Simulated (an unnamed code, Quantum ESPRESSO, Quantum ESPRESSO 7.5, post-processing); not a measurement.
# Gate doping of 2H-CrOS, 1 layer

Aim: where the induced charge goes and how the bands change when 2H-CrOS, 1 layer is doped by a gate.

Method: plane-wave DFT, PBE, GBRV ultrasoft pseudopotentials (geometry by the unnamed code with PAW datasets; geometry under PBE), in Quantum ESPRESSO 7.5.

Report form: the programs' logs are mostly left out.

## (1) Set-up

The cell holds 3 atoms: 1 S, 1 Cr and 1 O. Cell: a = 2.842 Å, b = 2.842 Å, c = 24.660 Å, α = 90.0°, β = 90.0°, γ = 120.0°. It derives from CrOS. Vacuum lies along c.

This sheet is a model structure: its symmetry is held, and its stability is not tested here.

This run has no spin polarisation, although Cr can carry a moment. A spin-polarised state was not tried and may lie lower.

## (2) Relaxation with the unnamed code

A relaxation in the unnamed code fixes the structure of this slab for the runs on it.

input.yaml

```yaml
crystal:
  lattice:
    - [2.841782, 0.0, 0.0]
    - [-1.420891, 2.461055404, 0.0]
    - [0.0, 0.0, 24.6599455655]
  atoms:
    - { symbol: S, position: [0.3333333333, 0.6666666667, 0.4460674891] }
    - { symbol: Cr, position: [0.0, 0.0, 0.5126404637] }
    - { symbol: O, position: [0.3333333333, 0.6666666667, 0.5539325109] }
kpoints:
  mp_grid: { grid: [12, 12, 1] }
hamiltonian:
  xc: pbe
scf:
  occupations: { method: fermi_dirac, width: 0.05 }
  convergence: { dr2_threshold: 1.0e-08 }
efield:
  axis: 3
  dipole_correction: true
  ramp_position: 0.97
  ramp_width: 0.04
relax:
  f_tol: 0.01
  cell: { fix: [c, alpha, beta] }
output:
  write_potential: true
  write_density: true
  volumetric_format: npy
```

The run is started by

```bash
> dft run input.yaml --threads 4 --pin off --max-ram 8192MiB --backend cpu --events-out ev --progress --plain --runs-dir out
```

Elapsed: 9.6 s, on 4 threads of Arm Neoverse V1, shared host; peak memory 0.46 GiB; 36 s of CPU time.

Relaxation path:

```csv
step,energy less that of the first step (eV),largest force component (eV/Å),pressure (GPa),volume (Å³)
1,0.0000,1.4861,-0.66,172.47
2,-0.0469,0.8176,-0.23,172.08
3,-0.0599,0.2818,0.09,170.78
4,-0.0611,0.0268,0.00,171.35
5,-0.0612,0.0010,0.00,171.29
6*,-0.0606,0.0010,0.00,171.29
```

Relaxation steps marked * repeat the geometry before them on a plane-wave basis chosen anew for their cell, so energy and pressure can jump there.

Forces are held to the 6 operations that the run works with; a distortion that breaks them can't arise in this run.

```csv
cell as run,before,after,change
a (Å),2.842,2.832,-0.3 %
b (Å),2.842,2.832,-0.3 %
```

The atoms that moved most (Å, along periodic axes as changes of fractional coordinates times the final cell, across vacuum about the mean position):

```csv
atom,dx,dy,dz,length
Cr2,0.000,0.000,-0.044,0.044
S1,0.000,0.000,0.041,0.041
```

The relaxed structure:

```xyz
3
Lattice="2.8320 0.0000 0.0000 -1.4160 2.4526 0.0000 0.0000 0.0000 24.6599" Properties=species:S:1:pos:R:3
S     0.0000    1.6351   11.0407
Cr    0.0000    0.0000   12.5981
O     0.0000    1.6351   13.6628
```

Read from the output:

* free energy: -4848.0240 eV
* energy at zero smearing: -4848.0232 eV
* smearing term TS: 0.001723 eV
* Fermi energy: -2.046 eV
* gap by band count: 0.1983 eV
* symmetry operations: 6
* dipole along the normal: -0.09294 e·Å
* vacuum level at the upper face over a Fermi level inside the gap: 6.940 eV
* vacuum level at the lower face over a Fermi level inside the gap: 4.518 eV

## (3) SCF with pw.x: neutral sheet, no gate

The neutral sheet is the reference for densities and bands.

Level of this step: plane-wave DFT, PBE, GBRV ultrasoft pseudopotentials (Quantum ESPRESSO 7.5).

g0.in

```
&control
  prefix = 'g0'
  outdir = './out'
  pseudo_dir = './pseudo'
  calculation = 'scf'
  tprnfor = .true.
  tefield = .true.
  dipfield = .true.
/
&system
  ibrav = 0
  nat = 3
  ntyp = 3
  ecutwfc = 40
  ecutrho = 200
  occupations = 'smearing'
  smearing = 'fd'
  degauss = 0.004
  edir = 3
  emaxpos = 0.223199
  eopreg = 0.01
  eamp = 0.0
  nbnd = 19
/
&electrons
  conv_thr = 1e-07
  mixing_beta = 0.4
  electron_maxstep = 120
  mixing_mode = 'local-TF'
/
ATOMIC_SPECIES
  S   32.0600  s_pbe_v1.4.uspp.F.UPF
  Cr  51.9961  cr_pbe_v1.5.uspp.F.UPF
  O   15.9990  o_pbe_v1.2.uspp.F.UPF
CELL_PARAMETERS angstrom
  2.83204449567924 0.00000000000000 0.00000000000000
  -1.41602224783962 2.45262247790611 -0.00000000000000
  0.00000000000000 -0.00000000000000 24.65994556550000
ATOMIC_POSITIONS crystal
  S   0.333333333333 0.666666666667 0.447718250283
  Cr  -0.000000000000 -0.000000000000 0.510872760748
  O   0.333333333333 0.666666666667 0.554049452669
K_POINTS automatic
  12 12 1 0 0 0
```

The run is started by

```bash
> OMP_NUM_THREADS=1 mpirun -n 4 pw.x -nk 4 -in g0.in > g0.out
```

Read from the output:

* free energy: -3156.3191 eV
* energy at zero smearing: -3156.3179 eV
* Fermi energy: -2.625 eV
* dipole along the normal: -0.09325 e·Å
* valence top, on the run's zero: -2.707 eV
* conduction bottom, on the run's zero: -2.509 eV
* gap by band count: 0.1977 eV

The run needed 20 iterations to bring the estimated error under 1e-07 Ry.

## (4) Valence density

The density shows how far the electrons spill into the vacuum.

g0.rho.in

```
&inputpp
  prefix = 'g0'
  outdir = './out'
  filplot = 'g0.rho.dat'
  plot_num = 0
/
```

The run is started by

```bash
> OMP_NUM_THREADS=1 mpirun -n 4 pp.x -in g0.rho.in > g0.rho.out
```

This step gave:

* electrons by integration: 26.00 e

Mean over planes. Valence density, planar mean against z:

```csv
z (Å),"valence density, planar mean (e/Å³)"
7,1.3e-5
8,2.4e-4
9,0.00558
10,0.133
11,0.532
12,0.657
13,1.28
14,0.659
15,0.0148
16,3.5e-4
17,1.7e-5
```

Valence density in the ca plane at fractional y = 0.667, with atoms of S and O within 0.2 Å of it. It is the smooth field of the valence electrons, not physical close to the nuclei.

Ten steps, logarithmic in the rise over the least value, from '0' (0.0 e/Å³) to '9' (5.9 e/Å³), each cell a mean:
```
00000000000000000123344455432100000000000000
00000000000000000123344455432100000000000000
00000000000000001234554444454310000000000000
00000000000000001356665444687520000000000000
00000000000000002466556445899731000000000000
00000000000000002466556445899731000000000000
00000000000000001356665444687521000000000000
00000000000000001235555444554310000000000000
```
Columns run along c (16.0 Å, from fractional 0.15 to 0.80 of the cell), rows up along a (2.8 Å). Atoms in or near the plane, at fractional coordinates: S at (0.45, 0.33), O at (0.55, 0.33).

## (5) Electrostatic potential

The neutral sheet's potential is written as the reference.

g0.pot.in

```
&inputpp
  prefix = 'g0'
  outdir = './out'
  filplot = 'g0.pot.dat'
  plot_num = 11
/
```

The run is started by

```bash
> OMP_NUM_THREADS=1 mpirun -n 4 pp.x -in g0.pot.in > g0.pot.out
```

## (6) Bands along a path: neutral sheet, no gate

The density is frozen and the levels are solved along a path.

g0.bands.in, as its differences from the input of step 3:

```diff
@@ -1,7 +1,6 @@
 &control
-  prefix = 'g0'
+  prefix = 'g0.bands'
   outdir = './out'
   pseudo_dir = './pseudo'
-  calculation = 'scf'
-  tprnfor = .true.
+  calculation = 'bands'
   tefield = .true.
@@ -42,3 +41,7 @@
   O   0.333333333333 0.666666666667 0.554049452669
-K_POINTS automatic
-  12 12 1 0 0 0
+K_POINTS crystal_b
+4
+  0.0000000000 0.0000000000 0.0000000000 14
+  0.5000000000 0.0000000000 0.0000000000 14
+  0.3333333333 0.3333333333 0.0000000000 14
+  0.0000000000 0.0000000000 0.0000000000 1
```

The run is started by

```bash
> cp -r out/g0.save out/g0.bands.save
> cp out/g0.xml out/g0.bands.xml
> OMP_NUM_THREADS=1 mpirun -n 4 pw.x -nk 4 -in g0.bands.in > g0.bands.out
```

Read from the output:

```
valence top, on the run's zero       : -2.704 eV
conduction bottom, on the run's zero : -2.506 eV
gap by band count                    : 0.1978 eV
```

Band numbers count within the set of bands kept for display. Electronic bands along the path, in eV, zero at the highest filled level of the SCF mesh; v1 is the highest filled band, c1 the lowest empty one:

```csv
point,v4,v3,v2,v1,c1,c2,c3,c4
Γ,-3.46,-1.82,-1.82,0.00,1.50,1.50,2.62,2.62
halfway,-4.09,-2.80,-2.24,-0.90,0.86,1.25,1.72,2.52
M,-4.38,-2.81,-2.04,-1.09,0.69,0.71,2.22,2.73
halfway,-4.26,-3.68,-2.68,-0.99,0.42,1.17,2.01,2.40
K,-4.73,-4.12,-2.69,-1.05,0.20,1.50,1.72,2.59
halfway,-3.97,-3.04,-2.55,-0.97,0.71,1.09,1.59,2.47
Γ,-3.46,-1.82,-1.82,0.00,1.50,1.50,2.62,2.62
```

Along this path the valence top lies at Γ and the conduction bottom at K.

## (7) Self-consistent run: charge -0.028 e against a gate

gate = .true. adds a charged plate at zgate that balances tot_charge; a barrier (block_1 to block_2, block_height) keeps the electrons off it, and dipfield leaves the far side free of field. Negative tot_charge adds electrons. The total energies that the log prints beside a gate are not used here.

g1.in, as its differences from the input of step 3:

```diff
@@ -1,3 +1,3 @@
 &control
-  prefix = 'g0'
+  prefix = 'g1'
   outdir = './out'
@@ -8,2 +8,3 @@
   dipfield = .true.
+  gate = .true.
 /
@@ -22,2 +23,8 @@
   eamp = 0.0
+  zgate = 0.235199
+  block = .true.
+  block_1 = 0.154096
+  block_2 = 0.316302
+  block_height = 2.0
+  tot_charge = -0.028
   nbnd = 19
@@ -29,2 +36,3 @@
   mixing_mode = 'local-TF'
+  startingpot = 'file'
 /
```

The run is started by

```bash
> cp -r out/g0.save out/g1.save
> OMP_NUM_THREADS=1 mpirun -n 4 pw.x -nk 4 -in g1.in > g1.out
```

This step gave:

| Item | Value |
| --- | --- |
| Fermi energy | -2.223 eV |

By routine:

```csv
routine,calls
PWSCF,1
electrons,1
c_bands,16
cegterg,80
h_psi,582
fftw,9846
vloc_psi,582
mix_rho,16
sum_band,16
ffts,1878
sum_band:loo,16
addusdens,16
newd,17
v_of_rho,17
```

The run needed 16 iterations to bring the estimated error under 1e-07 Ry.

## (8) Valence density

g1.rho.in

```
&inputpp
  prefix = 'g1'
  outdir = './out'
  filplot = 'g1.rho.dat'
  plot_num = 0
/
```

The run is started by

```bash
> OMP_NUM_THREADS=1 mpirun -n 4 pp.x -in g1.rho.in > g1.rho.out
```

This step gave:

```
electrons by integration : 26.03 e
```

The density integrates to 26.028 electrons, as the 26.03 of the input ask.

## (9) Electrostatic potential

The potential should show the barrier, the kink at the plate, the step of the dipole correction and a flat far side.

g1.pot.in

```
&inputpp
  prefix = 'g1'
  outdir = './out'
  filplot = 'g1.pot.dat'
  plot_num = 11
/
```

The run is started by

```bash
> OMP_NUM_THREADS=1 mpirun -n 4 pp.x -in g1.pot.in > g1.pot.out
```

Electrostatic potential energy of an electron, with the sawtooth; zero at the Fermi level. The potential energy, planar mean by z:

```csv
z (Å),"potential energy, planar mean (eV)"
0,6.84
1,6.84
2,6.84
3,6.84
4,28.7
5,34.1
6,28.7
7,29.4
8,2.92
9,3.54
10,1.75
11,-19.1
12,-9.11
13,-14.7
14,-1.95
15,6.65
16,6.84
17,6.84
18,6.84
19,6.84
20,6.84
21,6.84
22,6.84
23,6.84
24,6.84
```

## (10) Induced charge

The planar mean oscillates, so the rows of the table below give means over windows of 1 Å about each position, cut where the curve ends. Its maxima inside the range that stand out by 2 % of the span (Å: e/Å³): 10.0: 0.00286, 11.2: 8.8e-4, 12.2: -4.0e-4, 12.6: 0.00207, 13.2: 2.0e-4. Its minima: 10.8: 6.9e-4, 12.0: -5.5e-4, 12.3: -7.6e-4, 12.9: -7.3e-4.

Planar mean against z; means over each step:

z (Å), planar mean (e/Å³) and a bar from the least value:
```
        5    0.00000 ###
        6    0.00000 ###
        7   -0.00001 ###
        8    0.00004 ###
        9    0.00083 ############
       10    0.00239 ##############################
       11    0.00081 ############
       12   -0.00027 
       13    0.00024 ######
       14    0.00000 ###
       15    0.00001 ###
       16    0.00000 ###
       17    0.00000 ###
```

The running integral, electrons below z by z:

```csv
z (Å),"running integral, electrons below z (e/Å²)"
6,-2.3e-7
7,-4.3e-6
8,-2.5e-5
9,2.8e-4
10,0.00222
11,0.00374
12,0.00389
13,0.00396
14,0.00402
15,0.00403
16,0.00403
17,0.00403
18,0.00403
19,0.00403
20,0.00403
21,0.00403
22,0.00403
23,0.00403
24,0.00403
```

## (11) Ground state: charge 0.028 e against a gate

g2.in, as its differences from the input of step 7:

```diff
@@ -1,3 +1,3 @@
 &control
-  prefix = 'g1'
+  prefix = 'g2'
   outdir = './out'
@@ -28,3 +28,3 @@
   block_height = 2.0
-  tot_charge = -0.028
+  tot_charge = 0.028
   nbnd = 19
```

The run is started by

```bash
> cp -r out/g1.save out/g2.save
> OMP_NUM_THREADS=1 mpirun -n 4 pw.x -nk 4 -in g2.in > g2.out
```

This step gave:

```
Fermi energy : -3.011 eV
```

## (12) Valence density

g2.rho.in

```
&inputpp
  prefix = 'g2'
  outdir = './out'
  filplot = 'g2.rho.dat'
  plot_num = 0
/
```

The run is started by

```bash
> OMP_NUM_THREADS=1 mpirun -n 4 pp.x -in g2.rho.in > g2.rho.out
```

Read from the output:

| Quantity | Value |
| --- | --- |
| electrons by integration | 25.97 e |

## (13) Potential by pp.x

plot_num = 11 writes the bare and Hartree potential. It leaves out exchange and correlation, which fade slowly, so it flattens close to the surface.

g2.pot.in

```
&inputpp
  prefix = 'g2'
  outdir = './out'
  filplot = 'g2.pot.dat'
  plot_num = 11
/
```

The run is started by

```bash
> OMP_NUM_THREADS=1 mpirun -n 4 pp.x -in g2.pot.in > g2.pot.out
```

## (14) Band structure: charge 0.028 e against a gate

g2.bands.in, as its differences from the input of step 6:

```diff
@@ -1,3 +1,3 @@
 &control
-  prefix = 'g0.bands'
+  prefix = 'g2.bands'
   outdir = './out'
@@ -7,2 +7,3 @@
   dipfield = .true.
+  gate = .true.
 /
@@ -21,2 +22,8 @@
   eamp = 0.0
+  zgate = 0.235199
+  block = .true.
+  block_1 = 0.154096
+  block_2 = 0.316302
+  block_height = 2.0
+  tot_charge = 0.028
   nbnd = 19
```

The run is started by

```bash
> cp -r out/g2.save out/g2.bands.save
> cp out/g2.xml out/g2.bands.xml
> OMP_NUM_THREADS=1 mpirun -n 4 pw.x -nk 4 -in g2.bands.in > g2.bands.out
```

This step gave:

* valence top, on the run's zero: -2.975 eV
* conduction bottom, on the run's zero: -2.770 eV
* gap by band count: 0.2050 eV

Band numbers count within the set of bands kept for display. The electronic bands at the labelled points (eV, zero at the Fermi level; # counts the bands kept):

```csv
point,#4,#5,#6,#7,#8,#9,#10,#11
Γ,-3.34,-1.78,-1.78,0.04,1.54,1.54,2.70,2.70
halfway,-4.03,-2.70,-2.19,-0.87,0.93,1.30,1.76,2.58
M,-4.35,-2.71,-1.98,-1.06,0.74,0.76,2.30,2.79
halfway,-4.23,-3.60,-2.61,-0.95,0.46,1.22,2.06,2.47
K,-4.66,-4.09,-2.62,-1.00,0.24,1.57,1.77,2.66
halfway,-3.92,-2.98,-2.46,-0.93,0.78,1.15,1.63,2.53
Γ,-3.34,-1.78,-1.78,0.04,1.54,1.54,2.70,2.70
```

An edge by band count lies at the Fermi level or within reach of the smearing, so that band is partly filled.

Along this path the valence top lies at Γ and the conduction bottom at K.

## (15) Induced charge

The planar mean oscillates, so the rows of the table below give means over windows of 1 Å about each position, cut where the curve ends. Its maxima inside the range that stand out by 2 % of the span (Å: e/Å³): 10.8: -6.3e-4, 12.3: 7.0e-4, 12.9: 8.7e-4, 13.7: 5.4e-4. Its minima: 10.0: -0.00273, 11.2: -9.1e-4, 12.6: -0.00185, 13.4: -4.6e-4, 14.0: -1.7e-4.

The planar mean by z; means over each step:

```csv
z (Å),planar mean (e/Å³)
5,-3.5e-8
6,-8.1e-7
7,-1.5e-5
8,-1.3e-4
9,-8.2e-4
10,-0.00228
11,-8.0e-4
12,2.6e-4
13,-2.3e-4
14,3.2e-5
15,-4.8e-5
16,-7.2e-6
17,-7.0e-7
18,-5.8e-8
```

The running integral, electrons below z by z:

z (Å), running integral, electrons below z (e/Å²) and a bar from the least value:
```
        6    0.00000 ##############################
        7    0.00000 ##############################
        8   -0.00006 ##############################
        9   -0.00041 ###########################
       10   -0.00226 #############
       11   -0.00369 ###
       12   -0.00390 #
       13   -0.00388 #
       14   -0.00392 #
       15   -0.00401 
       16   -0.00403 
       17   -0.00403 
       18   -0.00403 
       19   -0.00403 
       20   -0.00403 
       21   -0.00403 
       22   -0.00403 
       23   -0.00403 
       24   -0.00403
```

## (16) Ground state: charge -0.0699 e against a gate

g3.in, as its differences from the input of step 11:

```diff
@@ -1,3 +1,3 @@
 &control
-  prefix = 'g2'
+  prefix = 'g3'
   outdir = './out'
@@ -28,3 +28,3 @@
   block_height = 2.0
-  tot_charge = 0.028
+  tot_charge = -0.0699
   nbnd = 19
```

The run is started by

```bash
> cp -r out/g2.save out/g3.save
> OMP_NUM_THREADS=1 mpirun -n 4 pw.x -nk 4 -in g3.in > g3.out
```

Numbers from this step:

- Fermi energy: -1.736 eV

## (17) Density by pp.x

g3.rho.in

```
&inputpp
  prefix = 'g3'
  outdir = './out'
  filplot = 'g3.rho.dat'
  plot_num = 0
/
```

The run is started by

```bash
> OMP_NUM_THREADS=1 mpirun -n 4 pp.x -in g3.rho.in > g3.rho.out
```

Read from the output:

```
electrons by integration : 26.07 e
```

## (18) Potential by pp.x

g3.pot.in

```
&inputpp
  prefix = 'g3'
  outdir = './out'
  filplot = 'g3.pot.dat'
  plot_num = 11
/
```

The run is started by

```bash
> OMP_NUM_THREADS=1 mpirun -n 4 pp.x -in g3.pot.in > g3.pot.out
```

Each curve counts from the Fermi level of its own run.

The runs together. The potential energy by z:

```csv
z (Å),4.0×10¹³ electrons per cm² (eV),4.0×10¹³ holes per cm² (eV),1.01×10¹⁴ electrons per cm² (eV)
0,6.84,7.03,6.77
1,6.84,7.03,6.77
2,6.84,7.03,6.77
3,6.84,7.03,6.77
4,28.7,28.8,28.6
5,34.1,34.2,34.0
6,28.7,34.8,24.4
7,29.4,34.0,26.2
8,2.92,6.08,0.786
9,3.54,5.28,2.46
10,1.75,2.39,1.42
11,-19.1,-18.8,-19.2
12,-9.11,-8.84,-9.21
13,-14.7,-14.4,-14.7
14,-1.95,-1.75,-2.02
15,6.65,6.84,6.58
16,6.84,7.03,6.76
17,6.84,7.03,6.77
18,6.84,7.03,6.77
19,6.84,7.03,6.77
20,6.84,7.03,6.77
21,6.84,7.03,6.77
22,6.84,7.03,6.77
23,6.84,7.03,6.77
24,6.84,7.03,6.77
```

## (19) Bands along a path: charge -0.0699 e against a gate

g3.bands.in, as its differences from the input of step 14:

```diff
@@ -1,3 +1,3 @@
 &control
-  prefix = 'g2.bands'
+  prefix = 'g3.bands'
   outdir = './out'
@@ -27,3 +27,3 @@
   block_height = 2.0
-  tot_charge = 0.028
+  tot_charge = -0.0699
   nbnd = 19
```

The run is started by

```bash
> cp -r out/g3.save out/g3.bands.save
> cp out/g3.xml out/g3.bands.xml
> OMP_NUM_THREADS=1 mpirun -n 4 pw.x -nk 4 -in g3.bands.in > g3.bands.out
```

This step gave:

```
valence top, on the run's zero       : -1.997 eV
conduction bottom, on the run's zero : -1.790 eV
gap by band count                    : 0.2066 eV
```

Band numbers count within the set of bands kept for display. The electronic bands at the labelled points (eV, zero at the Fermi level; # counts the bands kept):

```csv
point,#4,#5,#6,#7,#8,#9,#10,#11
Γ,-3.93,-2.11,-2.11,-0.26,1.24,1.24,2.27,2.27
halfway,-4.41,-3.23,-2.55,-1.17,0.50,0.96,1.45,2.21
M,-4.64,-3.21,-2.37,-1.35,0.40,0.44,1.87,2.42
halfway,-4.53,-4.03,-3.05,-1.27,0.15,0.87,1.71,2.05
K,-5.09,-4.40,-3.04,-1.34,-0.05,1.17,1.44,2.27
halfway,-4.26,-3.37,-2.95,-1.24,0.37,0.79,1.33,2.16
Γ,-3.93,-2.11,-2.11,-0.26,1.24,1.24,2.27,2.27
```

An edge by band count lies at the Fermi level or within reach of the smearing, so that band is partly filled.

Along this path the valence top lies at Γ and the conduction bottom at K.

## (20) Induced charge

The planar mean oscillates, so the rows of the table below give means over windows of 1 Å about each position, cut where the curve ends. Its maxima inside the range that stand out by 2 % of the span (Å: e/Å³): 10.0: 0.00674, 11.2: 0.00226, 12.2: -9.9e-4, 12.6: 0.00524, 13.2: 3.9e-4. Its minima: 10.7: 0.00160, 11.9: -0.00144, 12.3: -0.00184, 12.9: -0.00172.

Table of planar mean by z; means over each step:

z (Å), planar mean (e/Å³) and a bar from the least value:
```
        5    0.00000 ###
        6    0.00000 ###
        7   -0.00001 ###
        8    0.00024 ####
        9    0.00235 ##############
       10    0.00568 ##############################
       11    0.00190 ############
       12   -0.00072 
       13    0.00062 ######
       14    0.00001 ###
       15   -0.00001 ###
       16    0.00000 ###
```

Running integral, electrons below z against z:

```csv
z (Å),"running integral, electrons below z (e/Å²)"
6,-2.4e-7
7,-4.0e-6
8,2.3e-5
9,0.00103
10,0.00595
11,0.00936
12,0.00971
13,0.00993
14,0.0101
15,0.0101
16,0.0101
17,0.0101
18,0.0101
19,0.0101
20,0.0101
21,0.0101
22,0.0101
23,0.0101
24,0.0101
```

(Part 1 of 2 ends here.)

[Logs are printed without paths, hosts, clocks, repeated set-up lines and the standing remarks that a program may print on its own settings, such as how far it seeks lower states.]

[Hosts, paths, dates, database ids (printed as entryN), source tags and the programs' standing remarks are cut or masked in the printed files.]

[Maps of the electrostatic potential energy from the unnamed code leave out the sawtooth potential of an applied field or a dipole correction, so their vacuum need not be flat; planar profiles and work functions include it.]
